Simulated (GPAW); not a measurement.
# W2NS2 MXene monolayer in an electric field

Aim: the dipole that a field along the normal induces in W2NS2 MXene monolayer.

Method: GPAW, PAW setups; layer in a repeated cell with vacuum, relaxation of atoms and in-plane cell, in the first sound run; inputs show where later runs differ, in GPAW 26.7.0.

## (1) Set-up

The cell holds 5 atoms: 2 S, 2 W and 1 N. Cell: a = 3.054 Å, b = 3.054 Å, c = 21.977 Å, α = 90.0°, β = 90.0°, γ = 120.0°. Vacuum lies along c.

## (2) Relaxing the atoms

The atoms are relaxed first, since the surface dipole, and with it the work function, follows the positions of the outer layers.

run.py reads:

```python
import json
import numpy as np
from ase import Atoms
from ase.filters import FrechetCellFilter
from ase.optimize import BFGS
from gpaw import GPAW, PW

slab = Atoms(
    ['S', 'W', 'N', 'W', 'S'],
    positions=[
        [-0.00000, 1.76317, 8.00000],
        [1.52695, 0.88159, 9.78361],
        [0.00000, 0.00000, 10.98860],
        [-0.00000, 1.76317, 12.19360],
        [1.52695, 0.88159, 13.97721]],
    cell=[[3.05391, 0.0, 0.0], [-1.52695, 2.64476, 0.0], [0.0, 0.0, 21.9772]],
    pbc=[True, True, True])

slab.calc = GPAW(mode=PW(600), xc='PBE', kpts={'size': (12, 12, 1), 'gamma': True},
                 occupations={'name': 'fermi-dirac', 'width': 0.05}, nbands='160%',
                 convergence={'density': 1e-05}, maxiter=200,
                 symmetry={'tolerance': 1e-3}, txt='slab.txt')
result = {}
# The in-plane cell is free; stress needs a cell that repeats along all three vectors
path = []
opt = BFGS(FrechetCellFilter(slab, mask=[1, 1, 0, 0, 0, 1]), maxstep=0.2)
opt.attach(lambda: path.append((slab.get_potential_energy(), slab.positions.tolist(), slab.get_forces().tolist())))
result['relaxed'] = bool(opt.run(fmax=0.02, steps=45))
result['path'] = path
result['cell'] = slab.cell.tolist()
print('in-plane lattice', slab.cell.cellpar().round(4)[[0, 1, 5]])
energy = slab.get_potential_energy()
fermi = slab.calc.get_fermi_level()
v = slab.calc.get_electrostatic_potential().mean((0, 1)) - fermi
n = slab.calc.get_pseudo_density().mean((0, 1))
L = slab.cell[2, 2]
z = np.arange(len(v)) * L / len(v)
low, high = slab.positions[:, 2].min(), slab.positions[:, 2].max()
below, above = np.interp([low - 5.8, high + 5.8], z, v)
slopes = [np.interp(x, z, np.gradient(v, z)) for x in (low - 5.8, high + 5.8)]
eps = np.array([[slab.calc.get_eigenvalues(k, s) for k in range(len(slab.calc.get_ibz_k_points()))]
                for s in range(slab.calc.get_number_of_spins())]) - fermi
top, bottom = eps[eps < 0].max(), eps[eps > 0].min()
dipole = slab.get_dipole_moment()[2]
print(f'energy {energy:.4f} eV, Fermi level {fermi:.4f} eV, dipole {dipole:.5f} e A')
print(f'potential 5.8 A off the faces, from the Fermi level: lower {below:.4f} eV, upper {above:.4f} eV')
print(f'slope of the potential there: lower {slopes[0]:.5f}, upper {slopes[1]:.5f} eV/A')
print(f'nearest levels on the mesh: {top:.4f} and {bottom:.4f} eV')
print('magnetic moment', round(slab.get_magnetic_moment(), 3))
result.update(energy=energy, fermi=fermi, dipole=dipole, below=below, above=above, slopes=slopes, edges=[top, bottom],
              z=z.tolist(), v=v.tolist(), n=n.tolist(), positions=slab.positions.tolist(),
              forces=slab.get_forces(apply_constraint=False).tolist(), moments=slab.get_magnetic_moments().tolist())
json.dump(result, open('result.json', 'w'))
```

Run with:

```bash
OMP_NUM_THREADS=1 OPENBLAS_NUM_THREADS=1 python run.py
```

The log of the run:

```text
Step          Energy          fmax
BFGS:    0      -40.083930        3.476595
BFGS:    1      -40.442569        2.159765
BFGS:    2      -40.656749        0.586755
BFGS:    3      -40.666827        0.476001
BFGS:    4      -40.708075        0.360861
BFGS:    5      -40.710954        0.378727
BFGS:    6      -40.718454        0.330578
BFGS:    7      -40.717484        0.189334
BFGS:    8      -40.712469        0.035010
BFGS:    9      -40.712182        0.007789
in-plane lattice [  3.0032   3.0032 120.    ]
energy -40.7012 eV, Fermi level 1.7952 eV, dipole 0.00022 e A
potential 5.8 A off the faces, from the Fermi level: lower 4.9907 eV, upper 4.9900 eV
slope of the potential there: lower 0.00003, upper 0.00027 eV/A
nearest levels on the mesh: -0.0005 and 0.0141 eV
magnetic moment 0.0
```

It took 17 min on 1 thread of Arm Neoverse V1, shared host; peak memory 0.42 GiB.

Numbers from this step:

```yaml
dipole_along_the_normal: 2.17e-4 e·Å
levels_nearest_the_fermi_level_on_the_mesh: -4.59e-4, 0.01413 eV from the Fermi level
```

The electrostatic potential energy of an electron (without an applied field's), less the Fermi level, planar mean oscillates, so the rows of the table below give means over windows of 1.93 Å about each position, cut where the curve ends. Its maxima inside the range that stand out by 2 % of the span (Å: eV): 8.6: -6.54, 10.5: -6.57, 11.4: -6.57, 13.4: -6.54. Its minima: 7.9: -22.2, 9.6: -27.7, 11.0: -13.6, 12.4: -27.7, 14.1: -22.2.

Table of electrostatic potential energy of an electron (without an applied field's), less the Fermi level, planar mean by z; means over each step:

```
z (Å)  electrostatic potential energy of an electron (without an applied field's), less the Fermi level, planar mean (eV)
 0.96                                                                                                                4.99
 2.90                                                                                                                4.99
 4.83                                                                                                                4.98
 6.76                                                                                                               0.340
 8.69                                                                                                               -16.2
10.62                                                                                                               -12.1
12.55                                                                                                               -16.3
14.48                                                                                                               -7.89
16.41                                                                                                                4.86
18.34                                                                                                                4.99
20.27                                                                                                                4.99
```

The pseudo valence density, planar mean oscillates, so the rows of the table below give means over windows of 1 Å about each position, cut where the curve ends. Its maxima inside the range that stand out by 2 % of the span (Å: e/Å³): 8.3: 0.564, 9.5: 1.64, 11.1: 0.736, 12.5: 1.64, 13.7: 0.564. Its minima: 8.6: 0.524, 10.4: 0.525, 11.6: 0.525, 13.4: 0.524.

The pseudo valence density, planar mean by z; means over each step:

```
z (Å)  pseudo valence density, planar mean (e/Å³)
    4                                      2.8e-5
    5                                      5.4e-4
    6                                      0.0116
    7                                       0.200
    8                                       0.490
    9                                       0.849
   10                                        1.00
   11                                       0.665
   12                                        1.02
   13                                       0.827
   14                                       0.488
   15                                       0.191
   16                                      0.0110
   17                                      5.0e-4
   18                                      2.7e-5
```

The relaxation lowered the energy of the cell by 0.632 eV (energies extrapolated to zero smearing; the optimiser's log prints free energies). The largest force left on a free atom is 0.0078 eV/Å.

## (3) The slab's potential

With the geometry fixed, the planar mean of the potential gives the vacuum level on each side.

This step: GPAW, PAW setups; slab in vacuum (GPAW 26.7.0).

The cell differs from the one that the last finished run ended in (c 21.977 → 22.162 Å).

Changes to run.py since step 2:

```diff
@@ -3,4 +3,2 @@
 from ase import Atoms
-from ase.filters import FrechetCellFilter
-from ase.optimize import BFGS
 from gpaw import GPAW, PW
@@ -10,23 +8,16 @@
     positions=[
-        [-0.00000, 1.76317, 8.00000],
-        [1.52695, 0.88159, 9.78361],
-        [0.00000, 0.00000, 10.98860],
-        [-0.00000, 1.76317, 12.19360],
-        [1.52695, 0.88159, 13.97721]],
-    cell=[[3.05391, 0.0, 0.0], [-1.52695, 2.64476, 0.0], [0.0, 0.0, 21.9772]],
-    pbc=[True, True, True])
+        [0.00000, 1.73392, 8.00000],
+        [1.50162, 0.86696, 9.66084],
+        [-0.00000, -0.00000, 11.08102],
+        [0.00000, 1.73392, 12.50122],
+        [1.50162, 0.86696, 14.16206]],
+    cell=[[3.00324, 0.0, 0.0], [-1.50162, 2.60088, 0.0], [0.0, 0.0, 22.1621]],
+    pbc=[True, True, False])
 
-slab.calc = GPAW(mode=PW(600), xc='PBE', kpts={'size': (12, 12, 1), 'gamma': True},
+slab.calc = GPAW(mode=PW(500), xc='PBE', kpts={'size': (12, 12, 1), 'gamma': True},
                  occupations={'name': 'fermi-dirac', 'width': 0.05}, nbands='160%',
                  convergence={'density': 1e-05}, maxiter=200,
+                 poissonsolver={'dipolelayer': 'xy'},
                  symmetry={'tolerance': 1e-3}, txt='slab.txt')
 result = {}
-# The in-plane cell is free; stress needs a cell that repeats along all three vectors
-path = []
-opt = BFGS(FrechetCellFilter(slab, mask=[1, 1, 0, 0, 0, 1]), maxstep=0.2)
-opt.attach(lambda: path.append((slab.get_potential_energy(), slab.positions.tolist(), slab.get_forces().tolist())))
-result['relaxed'] = bool(opt.run(fmax=0.02, steps=45))
-result['path'] = path
-result['cell'] = slab.cell.tolist()
-print('in-plane lattice', slab.cell.cellpar().round(4)[[0, 1, 5]])
 energy = slab.get_potential_energy()
```

The log of the run:

```text
energy -40.2716 eV, Fermi level 1.7415 eV, dipole -0.00065 e A
potential 5.8 A off the faces, from the Fermi level: lower 4.9822 eV, upper 4.9985 eV
slope of the potential there: lower 0.00005, upper -0.00006 eV/A
nearest levels on the mesh: -0.0486 and 0.0010 eV
magnetic moment 0.0
```

Elapsed: 70 s, on 1 thread; peak memory 0.25 GiB.

Numbers from this step:

- dipole along the normal: -6.46e-4 e·Å
- levels nearest the Fermi level on the mesh: -0.04861, 9.79e-4 eV from the Fermi level
- upper work function: 4.998 eV
- lower work function: 4.982 eV

The electrostatic potential energy of an electron (without an applied field's), less the Fermi level, planar mean oscillates, so the rows of the table below give means over windows of 1.94 Å about each position, cut where the curve ends. Its maxima inside the range that stand out by 2 % of the span (Å: eV): 8.7: -6.60, 10.6: -6.54, 11.5: -6.54, 13.5: -6.59. Its minima: 8.0: -22.1, 9.7: -27.6, 11.1: -13.7, 12.5: -27.6, 14.1: -22.1.

The electrostatic potential energy of an electron (without an applied field's), less the Fermi level, planar mean by z; means over each step:

```
z (Å)  electrostatic potential energy of an electron (without an applied field's), less the Fermi level, planar mean (eV)
 0.97                                                                                                                4.98
 2.91                                                                                                                4.98
 4.85                                                                                                                4.97
 6.79                                                                                                               0.953
 8.73                                                                                                               -16.0
10.67                                                                                                               -12.5
12.61                                                                                                               -16.2
14.55                                                                                                               -7.96
16.49                                                                                                                4.86
18.43                                                                                                                5.00
20.37                                                                                                                5.00
```

The pseudo valence density, planar mean oscillates, so the rows of the table below give means over windows of 1 Å about each position, cut where the curve ends. Its maxima inside the range that stand out by 2 % of the span (Å: e/Å³): 9.6: 1.66, 11.1: 0.739, 12.6: 1.66. Its minima: 10.5: 0.532, 11.6: 0.532.

Pseudo valence density, planar mean against z; means over each step:

```
z (Å)  pseudo valence density, planar mean (e/Å³)
    4                                      2.2e-5
    5                                      4.1e-4
    6                                     0.00894
    7                                       0.165
    8                                       0.478
    9                                       0.764
   10                                        1.09
   11                                       0.663
   12                                       0.930
   13                                       0.925
   14                                       0.498
   15                                       0.227
   16                                      0.0147
   17                                      6.7e-4
   18                                      3.5e-5
```

The potential is flat to 5.6e-5 eV/Å where it is read, so the vacuum is wide enough.

## (4) Field on

A uniform field along the normal polarises the slab; the atoms stay fixed, so this is the electronic response alone.

Changes to run.py since step 3:

```diff
@@ -4,2 +4,3 @@
 from gpaw import GPAW, PW
+from gpaw.external import ConstantElectricField
 
@@ -20,2 +21,3 @@
                  poissonsolver={'dipolelayer': 'xy'},
+                 external=ConstantElectricField(-0.2, [0, 0, 1]),
                  symmetry={'tolerance': 1e-3}, txt='slab.txt')
```

The log of the run:

```text
energy -40.2788 eV, Fermi level 1.7400 eV, dipole -0.07152 e A
potential 5.8 A off the faces, from the Fermi level: lower 4.1643 eV, upper 5.8214 eV
slope of the potential there: lower -0.00013, upper -0.00024 eV/A
nearest levels on the mesh: -0.0485 and 0.0009 eV
magnetic moment 0.0
```

Run time: 4 min. Hardware: 1 thread; peak memory 0.51 GiB.

This step gave:

- dipole along the normal: -0.07152 e·Å
- levels nearest the Fermi level on the mesh: -0.04851, 9.45e-4 eV from the Fermi level
- potential below the slab, the applied field's own ramp left out: 4.164 eV from the Fermi level
- potential above the slab, the applied field's own ramp left out: 5.821 eV from the Fermi level

The electrostatic potential energy of an electron (without an applied field's), less the Fermi level, planar mean oscillates, so the rows of the table below give means over windows of 1.94 Å about each position, cut where the curve ends. Its maxima inside the range that stand out by 2 % of the span (Å: eV): 8.7: -7.06, 10.6: -6.63, 11.5: -6.45, 13.5: -6.12. Its minima: 8.0: -22.7, 9.7: -27.9, 11.1: -13.7, 12.5: -27.3, 14.1: -21.5.

The electrostatic potential energy of an electron (without an applied field's), less the Fermi level, planar mean by z; means over each step:

z (Å), electrostatic potential energy of an electron (without an applied field's), less the Fermi level, planar mean (eV) and a bar from the least value:
```
     0.97        4.2 ############################
     2.91        4.2 ############################
     4.85        4.2 ############################
     6.79        0.2 ######################
     8.73      -16.5 
    10.67      -12.6 #####
    12.61      -15.9 #
    14.55       -7.3 ############
    16.49        5.7 ##############################
    18.43        5.8 ##############################
    20.37        5.8 ##############################
```

The dipole is now -0.0715 e Å, against -6.5e-4 in the run without a field.

[end of part 1 of 3]

[Logs are printed without paths, hosts, clocks, repeated set-up lines and the standing remarks that a program may print on its own settings, such as how far it seeks lower states.]

[Hosts, paths, dates, database ids (printed as entryN), source tags and the programs' standing remarks are cut or masked in the printed files.]
